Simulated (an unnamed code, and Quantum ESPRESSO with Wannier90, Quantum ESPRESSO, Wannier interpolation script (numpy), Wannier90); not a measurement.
# free-standing triangular Cr monolayer, spacing 3.072 A: Hall conductivities by two programs

The same cell of free-standing triangular Cr monolayer, spacing 3.072 A goes through two programs. Which numbers are robust?

Method: PBEsol, plane waves, spinors with spin–orbit coupling; Wannier interpolation, in the unnamed code, and Quantum ESPRESSO with Wannier90.

Report form: the programs' logs are mostly left out.

### 1. The structure

The cell holds 1 atom: 1 Cr. Its edges and angles: a = 3.072 Å, b = 3.072 Å, c = 14.000 Å, α = 90.0°, β = 90.0°, γ = 120.0°. model lattice. Vacuum lies along c.

 

### 2. SCF on spinors, the unnamed code

Without spin–orbit coupling the anomalous Hall conductivity of a collinear magnet vanishes, so the run uses two-component states. It also sets the energy scale for the windows of the Wannier step. With the coupling on, the direction of the moments lowers the symmetry and decides which components may be finite. A path through the zone is solved too, as a test for the model.

Starting order: parallel moments, majority spin along (0.00, 0.00, 1.00).

The input, input.yaml:

```yaml
crystal:
  lattice:
    - [3.072, 0.0, 0.0]
    - [-1.536, 2.66043, 0.0]
    - [0.0, 0.0, 14.0]
  atoms:
    - { symbol: Cr, position: [0.0, 0.0, 0.5], spin: 2.5, spin_axis: [0.0, 0.0, 1.0] }
kpoints:
  mp_grid: { grid: [8, 8, 1] }
  band_path:
    path:
      - [0.0, 0.0, 0.0]
      - [0.5000000028, -3.8e-09, 0.0]
      - [0.3333333352, 0.3333333276, 0.0]
      - [0.0, 0.0, 0.0]
    npoints: 15
scf:
  occupations: { method: fermi_dirac, width: 0.05 }
  n_extra_bands: 14
  max_iter: 120
hamiltonian:
  xc: pbesol
  pseudopotentials: { kind: nc_fr }
magnetization:
  noncollinear: true
  spin_orbit: true
basis:
  ecutwfc: 1020.0
output:
  write_bands: true
  eigenvalues: true
checkpoint:
  write: ck
```

On the command line:

```
$ dft run input.yaml --threads 2 --pin off --max-ram 6144MiB --backend cpu --events-out ev --progress --plain --runs-dir out
```

The job ended after 35 s (2 threads of Arm Neoverse V2, shared host; peak memory 0.87 GiB).

This step gave:

| Item | Value |
| --- | --- |
| Fermi energy | -1.516 eV |
| magnetization | 4.851 μB |

The run ends ferromagnetic, in the typed pattern.

The cutoff lies under the one recommended for these potentials, to save time; total energies need not be converged at it.

### 3. Overlaps and projections

Hall sums need up to millions of k-points, far too many to solve directly. Wannier functions carry the Hamiltonian from a coarse mesh to any point. States in the frozen window are kept exactly on the mesh, and the wide outer window gives the s and p orbitals states to project on.

Trial orbitals: Cr 4s, Cr 4p and Cr 3d (18 spinor functions). The windows are counted from the Fermi energy of the run before: outer to 38.0 eV above it, frozen to 3.0 eV.

input.yaml, the sections that differ from step 2:

```yaml
kpoints:
  mp_grid: { grid: [8, 8, 1] }
checkpoint:
  read: ck
  post_process_only: true
output:
  wannier:
    kmesh: [5, 5, 1]
    projections:
      - { species: Cr, l: s, shell: 4 }
      - { species: Cr, l: p, shell: 4 }
      - { species: Cr, l: d, shell: 3 }
    seedname: w
    disentanglement:
      window: [-6.44, 36.48]
      frozen_window: [-6.44, 1.48]
      conv_tol: 1.0e-07
      mix: 0.5
    minimise: true
    conv_tol: 1.0e-05
    max_iter: 1500
    write_tb: true
    ahc: { kmesh: [20, 20, 1], sigma_tolerance_s_per_cm: 50.0 }
# crystal, scf, hamiltonian, magnetization, basis: as in step 2
```

It took 4.1 min on 2 threads; peak memory 2.3 GiB.

Read from the output:

| Quantity | Value |
| --- | --- |
| gauge-invariant spread | 15.59 Å² |
| total spread | 20.08 Å² |
| line searches of the spread | 68 |
| subspace iterations | 100 |
| mean miss of frozen states between mesh points | 0.02482 eV |

The run warns that some states missed the solver's threshold; the test on the path below shows whether that reached the model.

### 4. Berry-phase sums

Now the model is summed over the zone. Several meshes show the convergence; the finer ones use the symmetry of the state to skip equivalent points.

A script picks the subspace from the projections, lowers the spread by a short descent, and takes spin and orbital operators from the orthonormalised projections. Pairs of states closer than 0.02 eV are damped in the spin and orbital sums (the key broadening serves the optics alone). Meshes are rounded to multiples of the Wannier mesh, and the results are averaged over the point group, which imposes its zeros and equalities. The tops of the windows are set anew from the energies on the Wannier mesh. The key l_leaves_out drops the listed p shells from the orbital operator. The cell holds 14.0 Å along the normal, vacuum included. Logs give S/cm of that cell; tables and results give the sheet's conductance, and components with a current or field along the normal have no meaning. The axis is that of the majority spin, which the programs print as a positive magnetization.

The input, berry.in:

```
seed = w
model = projections
fermi_energy = -1.51595
temperature = 300
threads = 2
electrons = 6
moments = -0.000 0.000 3.753
meshes = 60 60 1  130 130 1  195 195 1
reduce_mesh = true
outer_window = -6.44 36.22
frozen_window = -6.44 1.48
subspace_iterations = 15
spread_steps = 150
start = atomic
l_leaves_out = 2  # p shells of the metals
broadening = 0.2
plane = -0.5 -0.5 -0.0  1 0 0  0 1 0
plane_points = 61
node_window = 0.2
node_mesh = 14
tight_binding_limit = true
bands_file = bands.tsv
path = 0 0 0  0.5 -3.8e-09 0  0.33333334 0.33333333 0  0 0 0
check_window = 1.5
```

On the command line:

```
$ python berry.py berry.in
```

Run time: 8.4 s. Hardware: 2 threads; peak memory 0.39 GiB.

Counting electrons on the dense mesh moves the Fermi energy by +55 meV from the typed one; the mesh and smearing of the self-consistent run and the miss of the model all enter. All sums of the script use the moved value.

The model follows the run's bands within 1.5 eV of the Fermi energy to 46 meV r.m.s. and 298 meV at worst, inside the 50 and 400 meV that were set as limits.

On the meshes from coarse to fine the Hall conductance at 300 K reads -1.064, -2.023 and -1.232 e²/h. The last step changes it by about 64 %, so the sum is not converged.

On the meshes from coarse to fine the spin Hall component z:xy at 300 K reads 0.486, 0.780 and 0.559 (hbar/e) e²/h. The last step changes it by about 40 %, so the sum is not converged.

T = 300 K, mesh [195, 195, 1]. The anomalous Hall conductivity, xy by shift of the Fermi energy, zero at the neutral filling:

| shift of the Fermi energy (eV) | anomalous Hall conductivity, xy (e²/h) |
| --- | --- |
| -1.50 | -0.043 |
| -1.40 | 0.237 |
| -1.35 | 0.521 |
| -1.25 | 1.32 |
| -1.20 | 1.17 |
| -1.10 | 0.463 |
| -1.00 | 0.171 |
| -0.95 | 0.098 |
| -0.85 | 0.047 |
| -0.75 | -0.036 |
| -0.70 | -0.117 |
| -0.60 | -0.259 |
| -0.55 | -0.321 |
| -0.45 | -0.381 |
| -0.35 | -0.567 |
| -0.30 | -0.318 |
| -0.20 | -0.175 |
| -0.10 | -0.4 |
| -0.05 | -0.759 |
| 0.00 | -1.23 |
| 0.05 | -1.12 |
| 0.10 | -0.631 |
| 0.20 | -0.227 |
| 0.30 | -0.128 |
| 0.35 | -0.102 |
| 0.45 | -0.067 |
| 0.55 | -0.043 |
| 0.60 | -0.037 |
| 0.70 | -0.033 |
| 0.75 | -0.033 |
| 0.85 | -0.038 |
| 0.95 | -0.048 |
| 1.00 | -0.051 |
| 1.10 | -0.04 |
| 1.20 | -0.008 |
| 1.25 | 0.013 |
| 1.35 | -0.034 |
| 1.40 | -0.017 |
| 1.50 | -0.024 |

T = 300 K, mesh [195, 195, 1]. Table of spin Hall conductivity, z:xy by shift of the Fermi energy, zero at the neutral filling:

```csv
shift of the Fermi energy (eV),"spin Hall conductivity, z:xy ((hbar/e) e²/h)"
-1.50,-0.016
-1.35,-0.24
-1.20,-0.549
-1.05,-0.134
-0.95,-0.052
-0.80,-0.012
-0.65,0.027
-0.50,0.08
-0.35,0.249
-0.20,0.085
-0.05,0.353
0.00,0.559
0.05,0.511
0.20,0.109
0.35,0.046
0.50,0.019
0.65,0.007
0.80,0.002
0.95,-0.007
1.05,-0.009
1.20,0.002
1.35,0.004
1.50,0.001
```

### 5. The state with spin–orbit coupling, Quantum ESPRESSO

The second program starts from the same cell and the same pattern of moments (typed as fractions of the valence charge, somewhat larger).

Starting order: parallel moments, majority spin along (0.00, 0.00, 1.00).

The input, scf.in:

```
&control
  calculation = 'scf', prefix = 'w', outdir = './tmp', pseudo_dir = './pseudo'
/
&system
  ibrav = 0, nat = 1, ntyp = 1
  ecutwfc = 80
  occupations = 'smearing', smearing = 'fd', degauss = 0.003675
  nbnd = 29
  noncolin = .true., lspinorb = .true.
  starting_magnetization(1) = 0.268, angle1(1) = 0.0000, angle2(1) = 0.0000
/
&electrons
  conv_thr = 1e-09, mixing_beta = 0.4, mixing_mode = 'plain', electron_maxstep = 100
/
CELL_PARAMETERS angstrom
 3.07200000 0.00000000 0.00000000
 -1.53600000 2.66043000 0.00000000
 0.00000000 0.00000000 14.00000000
ATOMIC_SPECIES
 Cr 1.0 Cr.upf
ATOMIC_POSITIONS crystal
 Cr 0.00000000 0.00000000 0.50000000
K_POINTS automatic
 8 8 1 0 0 0
```

On the command line:

```
$ OMP_NUM_THREADS=1 mpirun -n 2 pw.x -nk 2 -in scf.in > scf.out
```

Read from the output:

| Item | Value |
| --- | --- |
| Fermi energy | -1.515 eV |
| magnetization | 0, 0, 4.85 μB |
| absolute magnetization | 4.85 μB |

The run ends ferromagnetic, in the typed pattern.

### 6. Non-self-consistent run

This interface needs every point of a uniform mesh, without symmetry, and many empty states for the outer window.

The input, nscf.in:

```
&control
  calculation = 'nscf', prefix = 'w', outdir = './tmp', pseudo_dir = './pseudo', verbosity = 'low'
/
&system
  ibrav = 0, nat = 1, ntyp = 1
  ecutwfc = 80
  occupations = 'smearing', smearing = 'fd', degauss = 0.003675
  nbnd = 89
  noncolin = .true., lspinorb = .true.
  starting_magnetization(1) = 0.268, angle1(1) = 0.0000, angle2(1) = 0.0000
  nosym = .true., noinv = .true.
/
&electrons
  conv_thr = 1e-09, mixing_beta = 0.4, mixing_mode = 'plain', electron_maxstep = 100, diago_full_acc = .true.
/
CELL_PARAMETERS angstrom
 3.07200000 0.00000000 0.00000000
 -1.53600000 2.66043000 0.00000000
 0.00000000 0.00000000 14.00000000
ATOMIC_SPECIES
 Cr 1.0 Cr.upf
ATOMIC_POSITIONS crystal
 Cr 0.00000000 0.00000000 0.50000000
K_POINTS crystal
25
 0.0000000000 0.0000000000 0.0000000000 0.04000000
 0.0000000000 0.2000000000 0.0000000000 0.04000000
 0.0000000000 0.4000000000 0.0000000000 0.04000000
 ... (the rest of the uniform mesh)
```

On the command line:

```
$ OMP_NUM_THREADS=1 mpirun -n 2 pw.x -nk 2 -in nscf.in > nscf.out
```

### 7. Overlaps, projections and spin matrices

Overlaps between neighbouring points give spreads and the position operator; the spin matrices serve the spin current.

The input, pw2wan.in:

```
&inputpp
  outdir = './tmp', prefix = 'w', seedname = 'w'
  write_mmn = .true., write_amn = .true., write_spn = .true., spn_formatted = .true.
/
```

On the command line:

```
$ OMP_NUM_THREADS=1 mpirun -n 2 pw2wannier90.x -in pw2wan.in > pw2wannier90.out
```

### 8. Wannier90

The subspace is chosen for smoothness across the zone with the frozen states kept; with no localisation steps the functions are the projections of the trial orbitals on that subspace.

The input, w.win:

```
num_wann = 18
num_bands = 81
exclude_bands = 1-8
dis_win_max = 24.64
dis_froz_max = 1.48
dis_num_iter = 100
dis_conv_tol = 1e-7
dis_mix_ratio = 0.8
num_iter = 0
conv_tol = 1e-6
conv_window = 4
num_print_cycles = 50
guiding_centres = true
spinors = true
spn_formatted = true
write_u_matrices = true
begin projections
f=0.000000,0.000000,0.500000:s;p;d
end projections
begin unit_cell_cart
ang
 3.07200000 0.00000000 0.00000000
 -1.53600000 2.66043000 0.00000000
 0.00000000 0.00000000 14.00000000
end unit_cell_cart
begin atoms_frac
Cr 0.00000000 0.00000000 0.50000000
end atoms_frac
mp_grid = 5 5 1
begin kpoints
 0.0000000000 0.0000000000 0.0000000000
 0.0000000000 0.2000000000 0.0000000000
 0.0000000000 0.4000000000 0.0000000000
 ... (the rest of the uniform mesh)
end kpoints
```

On the command line:

```
$ OMP_NUM_THREADS=1 mpirun -n 2 wannier90.x w > wannier90.out
```

Read from the output:

* gauge-invariant spread: 17.09 Å²
* diagonal spread: 2.57e-5 Å²
* off-diagonal spread: 12.11 Å²
* total spread: 29.20 Å²

Interpolated by postw90 (geninterp) along a path through the zone, the model misses the run's bands near the Fermi energy by 45 meV r.m.s. (249 meV at most).

### 9. Interpolation on dense meshes

The same sums are made on Wannier90's model.

A script takes Wannier90's subspace and gauge as they are, with no iterations of its own, and reads the exact spin matrices. Pairs of states closer than 0.02 eV are damped in the spin and orbital sums (the key broadening serves the optics alone). Meshes are rounded to multiples of the Wannier mesh, and the results are averaged over the point group, which imposes its zeros and equalities. The key l_leaves_out drops the listed p shells from the orbital operator. The cell holds 14.0 Å along the normal, vacuum included. Logs give S/cm of that cell; tables and results give the sheet's conductance, and components with a current or field along the normal have no meaning. The axis is that of the majority spin, which the programs print as a positive magnetization.

The input, berry.in:

```
seed = w
model = wannier90
reduce_mesh = true
fermi_energy = -1.51523
temperature = 300
threads = 2
electrons = 6
moments = 0.000 0.000 4.257
meshes = 60 60 1  130 130 1  195 195 1
outer_window = -6.49 24.64
frozen_window = -6.49 1.48
l_leaves_out = 2  # p shells of the metals
broadening = 0.1
plane = -0.5 -0.5 -0.0  1 0 0  0 1 0
plane_points = 61
node_window = 0.2
node_mesh = 14
```

On the command line:

```
$ python berry.py berry.in
```

The job ended after 4.2 s (2 threads; peak memory 0.15 GiB; 6.6 s of CPU time).

Counting electrons on the dense mesh moves the Fermi energy by +65 meV from the typed one; the mesh and smearing of the self-consistent run and the miss of the model all enter. All sums of the script use the moved value.

The model follows the run's bands within 1.5 eV of the Fermi energy to 45 meV r.m.s. and 249 meV at worst, inside the 50 and 400 meV that were set as limits.

On the meshes from coarse to fine the Hall conductance at 300 K reads -0.639, -1.476 and -1.260 e²/h. The last step changes it by about 17 %, so the sum is not converged.

On the meshes from coarse to fine the spin Hall component z:xy at 300 K reads 0.312, 0.639 and 0.566 (hbar/e) e²/h. The last step changes it by about 13 %, so the sum is not converged.

### 10. Side by side

Potentials: norm-conserving in the unnamed code, norm-conserving in Quantum ESPRESSO (the same PseudoDojo files). Cutoffs 1020 and 1088.5 eV, self-consistent meshes 8×8×1 and 8×8×1, smearing 0.05 and 0.05 eV.

| quantity | unnamed code | Quantum ESPRESSO |
| --- | --- | --- |
| Hall conductivity, xy (e²/h) | -1.232 | -1.26 |
| spin Hall conductivity ((hbar/e) e²/h) | 0.559 | 0.566 |
| miss along the path near the Fermi energy, r.m.s. (eV) | 0.04638 | 0.0446 |

The runs together. Table of anomalous Hall conductivity by shift of the Fermi energy, zero at the neutral filling:

| shift of the Fermi energy (eV) | unnamed code (e²/h) | Quantum ESPRESSO (e²/h) |
| --- | --- | --- |
| -1.50 | -0.043 | 0.047 |
| -1.40 | 0.237 | 0.186 |
| -1.35 | 0.521 | 0.516 |
| -1.25 | 1.32 | 1.32 |
| -1.20 | 1.17 | 1.1 |
| -1.10 | 0.463 | 0.411 |
| -1.00 | 0.171 | 0.155 |
| -0.95 | 0.098 | 0.102 |
| -0.85 | 0.047 | 0.054 |
| -0.75 | -0.036 | 0.098 |
| -0.70 | -0.117 | -0.274 |
| -0.60 | -0.259 | -0.377 |
| -0.55 | -0.321 | -0.33 |
| -0.45 | -0.381 | -0.382 |
| -0.35 | -0.567 | -0.554 |
| -0.30 | -0.318 | -0.287 |
| -0.20 | -0.175 | -0.192 |
| -0.10 | -0.4 | -0.457 |
| -0.05 | -0.759 | -0.864 |
| 0.00 | -1.23 | -1.26 |
| 0.05 | -1.12 | -0.984 |
| 0.10 | -0.631 | -0.546 |
| 0.20 | -0.227 | -0.218 |
| 0.30 | -0.128 | -0.132 |
| 0.35 | -0.102 | -0.109 |
| 0.45 | -0.067 | -0.079 |
| 0.55 | -0.043 | -0.059 |
| 0.60 | -0.037 | -0.051 |
| 0.70 | -0.033 | -0.037 |
| 0.75 | -0.033 | -0.033 |
| 0.85 | -0.038 | -0.03 |
| 0.95 | -0.048 | -0.033 |
| 1.00 | -0.051 | -0.036 |
| 1.10 | -0.04 | -0.056 |
| 1.20 | -0.008 | -0.206 |
| 1.25 | 0.013 | -0.354 |
| 1.35 | -0.034 | -0.008 |
| 1.40 | -0.017 | -0.021 |
| 1.50 | -0.024 | -0.024 |

### 11. What came out

| Property | Result |
| --- | --- |
| Hall conductivity, xy, the unnamed code | -1.232 e²/h |
| Hall conductivity, xy, Quantum ESPRESSO | -1.26 e²/h |
| spin Hall conductivity, the unnamed code | 0.559 (hbar/e) e²/h |
| spin Hall conductivity, Quantum ESPRESSO | 0.566 (hbar/e) e²/h |

In words: The Hall conductivities, -1.23 and -1.26, differ by 2.2 % of the larger, which lies inside the last mesh step of the sums (0.79), so no difference between the programs is shown. The spin Hall conductivities, 0.559 and 0.566, differ by 1.2 % of the larger, which lies inside the last mesh step of the sums (0.22), so no difference between the programs is shown. In doubt for the unnamed code: the Hall value (not converged in the mesh) and the spin Hall value (not converged in the mesh). A shift of the Fermi energy by ±0.1 eV moves the largest component of the unnamed-code model between -1.23 and -0.4 e²/h, so doping, disorder or another functional can change it much. In doubt for Quantum ESPRESSO: the Hall value (not converged in the mesh) and the spin Hall value (not converged in the mesh). Over the scan the two curves (xy) lie furthest apart at a shift of -0.65 eV (-0.15 against -0.547), which is 30 % of the larger curve's peak; it is a single point of the scan and may be an artefact of the mesh. Both models are summed by one script on like meshes, so this tests the states and the Wannier functions, not the sum. The spin operators differ too: projected for the unnamed code, exact for Quantum ESPRESSO. The self-consistent runs give net moments of 4.85 and 4.85 μB a cell. In the results only the spin Hall component with the spin along the moments is given; where spin–orbit splittings are small, it also hangs on the damping of close pairs (0.02 eV here). Only the intrinsic part is computed; wherever there are carriers, scattering adds side-jump and skew parts of either sign. The typed magnetic state was kept; it was not shown to be the lowest, and a real sample may order otherwise. The atoms were not relaxed.

[Logs and program files are shortened in this print: banners, set-up blocks, solver, clock and traceback lines can be left out without a mark of their own.]

[Logs are printed without paths, hosts, clocks, repeated set-up lines and the standing remarks that a program may print on its own settings, such as how far it seeks lower states.]

[Hosts, paths, dates, database ids (printed as entryN), source tags and the programs' standing remarks are cut or masked in the printed files.]

[Where a cell is said to come from a database of computed structures, the database is the Materials Project.]

[Lattice constants of own cells that a recipe calls measured were typed without a cited source.]

[This study's Quantum ESPRESSO runs used version 7.5.]
